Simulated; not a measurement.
# Cd chain started as a strip of triangles: period, moment and channels by functional, part 3 of 4

How many channels does the Cd chain started as a strip of triangles carry, and how sure is the answer?

DFT PBE, plane waves, PAW; relaxation of a chain's period (the session's first sound run).

So far, conductance of the lead as this run defines it (G₀): step 3 (the wire at its relaxed period, level PBE, k-mesh 1×1×29) 2.99; step 5 (LDA, another cell, k-mesh 1×1×30) 3.81.

## 6. Relaxation of atoms and period

This step: DFT PBEsol, plane waves, PAW; relaxation of a chain's period.

The relaxation is repeated under another functional. PBEsol weakens PBE's gradient terms and usually lands between LDA and PBE.

The input, input.yaml:

```yaml
crystal:
  lattice:
    - [9.0, 0.0, 0.0]
    - [0.0, 7.5, 0.0]
    - [0.0, 0.0, 2.81808]
  atoms:
    - { symbol: Cd, position: [0.36624, 0.5, 0.0], spin: 0.5 }
    - { symbol: Cd, position: [0.63376, 0.5, 0.5], spin: 0.5 }
magnetization:
  spin_polarized: true
kpoints:
  mp_grid: { grid: [1, 1, 29] }
scf:
  occupations: { method: fermi_dirac, width: 0.05 }
hamiltonian:
  xc: pbesol
relax:
  cell: { fix: [a, b, alpha, beta, gamma] }
  max_steps: 60
```

On the command line:

```bash
dft run input.yaml --threads 4 --pin off --max-ram 8192MiB --backend cpu --events-out ev --progress --plain --runs-dir out
```

Numbers of over 12 decimals in the logs are rounded to 6 here.

The program printed:

```text
[...]
Crystal: 2 atoms, lattice volume = 190.220 Å³
Basis set: ecut = 420 eV, 3743 PW (Γ), exchange–correlation on 128×108×40 points (8 copies of the dense FFT grid, shifted against one another)
Bands: 25, of which v1, the nominal top of the filled ones, is band 20 counted from 1 (19 counted from 0)
Symmetry: 8 space group operations
[...]
0.000000      -0.171836       0.000000
        0.000000       0.000000       0.000428
  P = ⅓ Tr σ = -0.0186 GPa (-0.186 kbar)
--- Relaxed structure (9 steps of the walk, 8 accepted, 1 SCFs on fresh bases) ---
[...]
cell:  # Å, volume = 185.5561 Å³
    - [9.0, 0.0, 0.0]
    - [0.0, 7.5, 0.0]
    - [0.0, 0.0, 2.748980]
  atoms:
    - { symbol: Cd, position: [0.335114, 0.5, 0.0] }
    - { symbol: Cd, position: [0.664886, 0.5, 0.5] }
[key lines of the parts left out:]
SCF converged after 6 iterations
Magnetization: 0.0000 μB (20.0000 up, 20.0000 down)
Free energy (F): -16366.501547 eV
Fermi energy:    0.816788 eV
```

Wall time 23 s (4 threads of Arm Neoverse V2, shared host); peak memory 0.5 GiB.

Relaxation path:

| step | energy less that of the first step (eV) | largest force component (eV/Å) | pressure (GPa) | volume (Å³) |
| --- | --- | --- | --- | --- |
| 1 | 0.0000 | 0.7191 | 0.69 | 190.22 |
| 2 | -0.0855 | 0.1048 | 0.13 | 189.34 |
| 3 | -0.0895 | 0.0611 | 0.10 | 188.70 |
| 4 | -0.0929 | 0.0353 | 0.04 | 187.70 |
| 5 | -0.0994 | 0.0295 | 0.06 | 184.92 |
| 6 | -0.0980 | 0.0184 | 0.11 | 183.72 |
| 7 | -0.1004 | 0.0114 | 0.03 | 185.08 |
| 8 | -0.1007 | 0.0053 | -0.03 | 185.71 |
| 9 | -0.1007 | 0.0001 | -0.02 | 185.56 |
| 10* | -0.1004 | 0.0001 | -0.02 | 185.56 |

Relaxation steps marked * repeat the geometry before them on a plane-wave basis chosen anew for their cell, so energy and pressure can jump there. Relaxation step 6 was tried and not accepted.

The run keeps the 8 symmetry operations that it works with, so distortions that break them were not tested.

| cell as run | before | after | change |
| --- | --- | --- | --- |
| c (Å) | 2.818 | 2.749 | -2.5 % |

The atoms that moved most (Å, along periodic axes as changes of fractional coordinates times the final cell, across vacuum about the mean position):

| atom | dx | dy | dz | length |
| --- | --- | --- | --- | --- |
| Cd1 | -0.280 | 0.000 | 0.000 | 0.280 |
| Cd2 | 0.280 | 0.000 | 0.000 | 0.280 |

Final coordinates:

```
Cd
1.0
     9.00000    0.00000    0.00000
     0.00000    7.50000    0.00000
     0.00000    0.00000    2.74898
Cd
2
Direct
  0.33511 0.50000 0.00000
  0.66489 0.50000 0.50000
```

The cell's length comes to 2.749 Å, -2.8 % against the first run, with no moment.

The cell shrank by 2.5 % in its periodic edges. From the first step to the last the energy fell by 0.100 eV, across changes of basis, and the largest move was 0.28 Å (Cd1 and 1 other atom alike).

## 7. The wire at its relaxed period, level PBEsol, k-mesh 1×1×30

This step: DFT PBEsol, plane waves, PAW; channels and complex bands of a perfect chain.

The channels are counted again under PBEsol, at the period that it gave.

The input, input.yaml:

```yaml
crystal:
  lattice:
    - [9.0, 0.0, 0.0]
    - [0.0, 7.5, 0.0]
    - [0.0, 0.0, 2.7489796744]
  atoms:
    - { symbol: Cd, position: [0.335114095, 0.5, 0.0] }
    - { symbol: Cd, position: [0.664885905, 0.5, 0.5] }
kpoints:
  mp_grid: { grid: [1, 1, 30] }
  band_path: { path: ["Γ", Z], npoints: 60 }
scf:
  occupations: { method: fermi_dirac, width: 0.05 }
hamiltonian:
  xc: pbesol
output:
  transmission:
    e_range: [-2, 2]
    de: 0.035
    kmesh: [1, 1]
    reduced_basis: true
    leads: [[0, 0]]
  dos: { projected: true, e_range: [-6, 4] }
```

The program printed:

```text
[...]
Crystal: 2 atoms, lattice volume = 185.556 Å³
Basis set: ecut = 420 eV, 3671 PW (Γ)
Bands: 24, of which v1, the nominal top of the filled ones, is band 20 counted from 1 (19 counted from 0)
Symmetry: 8 space group operations
[...]
k-points: 16 of 30
[...]
k-point 15: bands = [... 16 lower, -7.1235, -7.1235, 0.7209, 0.7209, 2.8974, 2.8974, 6.0335, 6.0335]
--- Transmission ---
  basis      : 595 plane waves across, 4 finite elements along
  points     : 1, standing for a mesh of 1 x 1
[...]
crystal 0  : Cd2, at the sites [0, 0], period 2.7490 Å: whole cells are its period
[...]
filled         : 31.4 meV under the level at which it is neutral
    channels       : 3.000000e0 a spin
[...]
[key lines of the parts left out:]
SCF converged after 8 iterations
Free energy (F): -16366.502656 eV
Fermi energy:    0.815209 eV
```

Wall time 31 s (4 threads); peak memory 0.78 GiB; 1.7 min of CPU time.

At the computed energy nearest the Fermi level there are 3 channels a spin, and the thermal average gives 3.02 G₀.

For the conductance of the lead as this run defines it, step 5 gave 3.81 G₀; this run, with PBEsol and another cell, gives 3.02 G₀ (-21 %).

## 8. Relaxing the period

This step: DFT RPBE, plane waves, PAW; relaxation of a chain's period.

The relaxation is repeated under another functional. RPBE strengthens the exchange enhancement and tends to longer, weaker bonds than PBE.

The input, input.yaml:

```yaml
crystal:
  lattice:
    - [9.0, 0.0, 0.0]
    - [0.0, 7.5, 0.0]
    - [0.0, 0.0, 2.81808]
  atoms:
    - { symbol: Cd, position: [0.36624, 0.5, 0.0], spin: 0.5 }
    - { symbol: Cd, position: [0.63376, 0.5, 0.5], spin: 0.5 }
magnetization:
  spin_polarized: true
kpoints:
  mp_grid: { grid: [1, 1, 29] }
scf:
  occupations: { method: fermi_dirac, width: 0.05 }
hamiltonian:
  xc: rpbe
relax:
  cell: { fix: [a, b, alpha, beta, gamma] }
  max_steps: 60
```

The program printed:

```text
[...]
Crystal: 2 atoms, lattice volume = 190.220 Å³
Basis set: ecut = 420 eV, 3743 PW (Γ), exchange–correlation on 128×108×40 points (8 copies of the dense FFT grid, shifted against one another)
Bands: 25, of which v1, the nominal top of the filled ones, is band 20 counted from 1 (19 counted from 0)
Symmetry: 8 space group operations
[...]
0.000000      -0.257315       0.000000
        0.000000       0.000000      -0.022636
  P = ⅓ Tr σ = -0.0032 GPa (-0.032 kbar)
--- Relaxed structure (9 steps of the walk, 9 accepted, 1 SCFs on fresh bases) ---
[...]
cell:  # Å, volume = 195.2036 Å³
    - [9.0, 0.0, 0.0]
    - [0.0, 7.5, 0.0]
    - [0.0, 0.0, 2.891905]
  atoms:
    - { symbol: Cd, position: [0.314091, 0.5, 0.0] }
    - { symbol: Cd, position: [0.685909, 0.5, 0.5] }
[key lines of the parts left out:]
SCF converged after 6 iterations
Magnetization: -0.0000 μB (20.0000 up, 20.0000 down)
Free energy (F): -16524.650661 eV
Fermi energy:    0.918783 eV
```

Elapsed: 23 s, on 4 threads; peak memory 0.5 GiB.

Relaxation path:

| step | energy less that of the first step (eV) | largest force component (eV/Å) | pressure (GPa) | volume (Å³) |
| --- | --- | --- | --- | --- |
| 1 | 0.0000 | 1.2274 | 1.70 | 190.22 |
| 2 | -0.2852 | 0.2886 | 0.49 | 195.43 |
| 3 | -0.3195 | 0.1711 | 0.31 | 197.67 |
| 4 | -0.3302 | 0.0502 | -0.10 | 205.13 |
| 5 | -0.3404 | 0.0050 | -0.02 | 201.84 |
| 6 | -0.3442 | 0.0374 | -0.03 | 199.63 |
| 7 | -0.3487 | 0.0590 | -0.02 | 197.78 |
| 8 | -0.3572 | 0.0125 | 0.01 | 194.83 |
| 9 | -0.3574 | 0.0037 | 0.00 | 195.20 |
| 10* | -0.3579 | 0.0037 | 0.00 | 195.20 |

Relaxation steps marked * repeat the geometry before them on a plane-wave basis chosen anew for their cell, so energy and pressure can jump there.

Forces are held to the 8 operations that the run works with; a distortion that breaks them can't arise in this run.

| cell as run | before | after | change |
| --- | --- | --- | --- |
| c (Å) | 2.818 | 2.892 | +2.6 % |

The atoms that moved most (Å, along periodic axes as changes of fractional coordinates times the final cell, across vacuum about the mean position):

| atom | dx | dy | dz | length |
| --- | --- | --- | --- | --- |
| Cd1 | -0.469 | 0.000 | 0.000 | 0.469 |
| Cd2 | 0.469 | 0.000 | 0.000 | 0.469 |

The relaxed structure:

```xyz
2
Lattice="9.0000 0.0000 0.0000 0.0000 7.5000 0.0000 0.0000 0.0000 2.8919" Properties=species:S:1:pos:R:3
Cd    2.8268    3.7500    0.0000
Cd    6.1732    3.7500    1.4460
```

The cell's length comes to 2.892 Å, +2.2 % against the first run, with no moment.

## 9. The perfect wire, level RPBE, k-mesh 1×1×28

This step: DFT RPBE, plane waves, PAW; channels and complex bands of a perfect chain.

The channels are counted again under RPBE, at the period that it gave.

The input, input.yaml:

```yaml
crystal:
  lattice:
    - [9.0, 0.0, 0.0]
    - [0.0, 7.5, 0.0]
    - [0.0, 0.0, 2.8919050683]
  atoms:
    - { symbol: Cd, position: [0.31409086, 0.5, 0.0] }
    - { symbol: Cd, position: [0.68590914, 0.5, 0.5] }
kpoints:
  mp_grid: { grid: [1, 1, 28] }
  band_path: { path: ["Γ", Z], npoints: 60 }
scf:
  occupations: { method: fermi_dirac, width: 0.05 }
hamiltonian:
  xc: rpbe
output:
  transmission:
    e_range: [-2, 2]
    de: 0.035
    kmesh: [1, 1]
    reduced_basis: true
    leads: [[0, 0]]
  dos: { projected: true, e_range: [-6, 4] }
```

The program printed:

```text
[...]
Crystal: 2 atoms, lattice volume = 195.204 Å³
Basis set: ecut = 420 eV, 3799 PW (Γ)
Bands: 24, of which v1, the nominal top of the filled ones, is band 20 counted from 1 (19 counted from 0)
Symmetry: 8 space group operations
[...]
k-points: 15 of 28
[...]
k-point 14: bands = [... 16 lower, -7.2433, -7.2433, 0.8872, 0.8872, 2.3065, 2.3065, 5.6929, 5.6929]
--- Transmission ---
  basis      : 595 plane waves across, 4 finite elements along
  points     : 1, standing for a mesh of 1 x 1
[...]
crystal 0  : Cd2, at the sites [0, 0], period 2.8919 Å: whole cells are its period
[...]
filled         : 6.4 meV under the level at which it is neutral
    channels       : 3.000000e0 a spin
[...]
[key lines of the parts left out:]
SCF converged after 8 iterations
Free energy (F): -16524.637739 eV
Fermi energy:    0.905605 eV
```

Run time: 20 s. Hardware: 4 threads; peak memory 0.67 GiB.

Open channels of the lead, one spin against energy, zero at the Fermi level:

| energy (eV) | open channels of the lead, one spin |
| --- | --- |
| -2.000 | 2 |
| -1.895 | 2 |
| -1.790 | 2 |
| -1.685 | 2 |
| -1.615 | 2 |
| -1.510 | 2 |
| -1.405 | 2 |
| -1.300 | 2 |
| -1.195 | 2 |
| -1.090 | 2 |
| -0.985 | 2 |
| -0.915 | 2 |
| -0.810 | 2 |
| -0.705 | 2 |
| -0.600 | 2 |
| -0.495 | 2 |
| -0.390 | 2 |
| -0.285 | 2 |
| -0.215 | 2 |
| -0.110 | 2 |
| -0.005 | 3 |
| 0.100 | 3 |
| 0.205 | 3 |
| 0.310 | 3 |
| 0.415 | 4 |
| 0.485 | 4 |
| 0.590 | 2 |
| 0.695 | 2 |
| 0.800 | 2 |
| 0.905 | 4 |
| 1.010 | 4 |
| 1.115 | 4 |
| 1.185 | 4 |
| 1.290 | 4 |
| 1.395 | 4 |
| 1.500 | 4 |
| 1.605 | 4 |
| 1.710 | 4 |
| 1.815 | 5 |
| 1.885 | 5 |

At the computed energy nearest the Fermi level there are 3 channels a spin, and the thermal average gives 2.98 G₀.

## 10. Side by side

Times are for 4 threads of Arm Neoverse V2, shared host. Results by setting:

| no. | level | conductance of the lead as this run defines it (G₀) | time | memory (GiB) |
| --- | --- | --- | --- | --- |
| 1 | PBE | 2.995 | 21 s | 0.67 |
| 2 | LDA | 3.808 | 28 s | 0.78 |
| 3 | PBEsol | 3.025 | 31 s | 0.78 |
| 4 | RPBE | 2.983 | 20 s | 0.67 |

The runs together. Table of open channels of the lead by energy, zero at the Fermi level:

| energy (eV) | PBE | LDA | PBEsol | RPBE |
| --- | --- | --- | --- | --- |
| -2.0000 | 2 | 2 | 2 | 2 |
| -1.7550 | 2 | 2 | 2 | 2 |
| -1.5100 | 2 | 2 | 2 | 2 |
| -1.2650 | 2 | 2 | 2 | 2 |
| -0.9850 | 2 | 2 | 2 | 2 |
| -0.7400 | 2 | 2 | 2 | 2 |
| -0.4950 | 2 | 2 | 2 | 2 |
| -0.2500 | 2 | 2 | 2 | 2 |
| -0.0050 | 3 | 4 | 3 | 3 |
| 0.2400 | 3 | 4 | 4 | 3 |
| 0.4850 | 4 | 4 | 4 | 4 |
| 0.7650 | 2 | 2 | 2 | 2 |
| 1.0100 | 2 | 2 | 2 | 4 |
| 1.2550 | 4 | 2 | 2 | 4 |
| 1.5000 | 4 | 2 | 2 | 4 |
| 1.7450 | 5 | 2 | 4 | 5 |

## 11. The relaxed wire

This step: DFT PBE, plane waves, PAW (JTH); relaxation of a chain's period.

The same functional on other atomic datasets tests how far the result hangs on the treatment of the cores.

The input, input.yaml:

```yaml
crystal:
  lattice:
    - [9.0, 0.0, 0.0]
    - [0.0, 7.5, 0.0]
    - [0.0, 0.0, 2.81808]
  atoms:
    - { symbol: Cd, position: [0.36624, 0.5, 0.0], spin: 0.5 }
    - { symbol: Cd, position: [0.63376, 0.5, 0.5], spin: 0.5 }
magnetization:
  spin_polarized: true
kpoints:
  mp_grid: { grid: [1, 1, 29] }
scf:
  occupations: { method: fermi_dirac, width: 0.05 }
hamiltonian:
  xc: pbe
  pseudopotentials: { kind: paw, source: jth }
relax:
  cell: { fix: [a, b, alpha, beta, gamma] }
  max_steps: 60
```

The program printed:

```text
Error: no pseudopotential record for Cd at <dir> Nothing was run.
  By this build's list the table `kind: paw`, `source: jth` of `hamiltonian.pseudopotentials` has no Cd in this build's library.
Fix: take Cd from another table that serves this run, or name a record of your own for Cd alone.
  `kind`, and `accuracy` or `source` (`level` with this project's own files alone, `core` of norm-conserving files with no table named), under `hamiltonian.pseudopotentials` apply to every element of the deck. For PBE this build's library has files of Cd, which may not all serve this run, under
    kind: paw      source: dft, or accuracy: standard or stringent (the limits of `source: dft`: that key's Limitations)
    kind: nc       source: dft or spms, or accuracy: standard or stringent
  To change Cd alone, name a record of the deck's `kind` under `hamiltonian.pseudopotentials.paw`, as `Cd: <path>` (`python -m dft.pseudopotential add <file.upf> <file.paw>` makes one from a UPF file).
  `python` is the interpreter of the environment that holds the engine's wheel, or a checkout's `.venv/bin/python`.
```

Elapsed: 0.02 s, on 4 threads; peak memory 0.06 GiB.

The input was rejected at the start.

The program's message: “Error: no pseudopotential record for Cd at <dir> Nothing was run.”

## 12. The relaxed wire

This step: DFT PBE, plane waves, PAW; relaxation of a chain's period.

No moment formed, so a run without spin should agree; this checks it and saves time.

input.yaml, the sections that differ from step 11:

```yaml
crystal:
  lattice:
    - [9.0, 0.0, 0.0]
    - [0.0, 7.5, 0.0]
    - [0.0, 0.0, 2.81808]
  atoms:
    - { symbol: Cd, position: [0.36624, 0.5, 0.0] }
    - { symbol: Cd, position: [0.63376, 0.5, 0.5] }
hamiltonian:
  xc: pbe
# kpoints, scf, relax: as in step 11
# magnetization: removed
```

The program printed:

```text
[...]
Crystal: 2 atoms, lattice volume = 190.220 Å³
Basis set: ecut = 420 eV, 3743 PW (Γ), exchange–correlation on 128×108×40 points (8 copies of the dense FFT grid, shifted against one another)
Bands: 24, of which v1, the nominal top of the filled ones, is band 20 counted from 1 (19 counted from 0)
Symmetry: 8 space group operations
[...]
k-points: 15 of 29
[...]
0.193273       0.000000       0.000000
        0.000000      -0.232893       0.000000
        0.000000       0.000000      -0.011054
  P = ⅓ Tr σ = -0.0169 GPa (-0.169 kbar)
--- Relaxed structure (7 steps of the walk, 7 accepted, 1 SCFs on fresh bases) ---
[...]
cell:  # Å, volume = 190.9431 Å³
    - [9.0, 0.0, 0.0]
    - [0.0, 7.5, 0.0]
    - [0.0, 0.0, 2.828786]
  atoms:
    - { symbol: Cd, position: [0.322972, 0.5, 0.0] }
    - { symbol: Cd, position: [0.677028, 0.5, 0.5] }
[key lines of the parts left out:]
SCF converged after 7 iterations
Free energy (F): -16507.781072 eV
Fermi energy:    0.820328 eV
```

Wall time 6.3 s (4 threads); peak memory 0.45 GiB; 23 s of CPU time.

The cell's length comes to 2.829 Å, -0.0 % against the first run, with spin left out.

## 13. Comparing the runs

Times are for 4 threads of Arm Neoverse V2, shared host. Results by setting:

| no. | level | cell length along the wire (Å) | time | memory (GiB) |
| --- | --- | --- | --- | --- |
| 1 | PBE | 2.829 | 18 s | 0.5 |
| 2 | LDA | 2.690 | 15 s | 0.47 |
| 3 | PBEsol | 2.749 | 23 s | 0.5 |
| 4 | RPBE | 2.892 | 23 s | 0.5 |
| 5 | PBE, no spin | 2.829 | 6.3 s | 0.45 |

[end of part 3 of 4]

[Logs are printed without paths, hosts, clocks, repeated set-up lines and the standing remarks that a program may print on its own settings, such as how far it seeks lower states.]

[Hosts, paths, dates, database ids (printed as entryN), source tags and the programs' standing remarks are cut or masked in the printed files.]
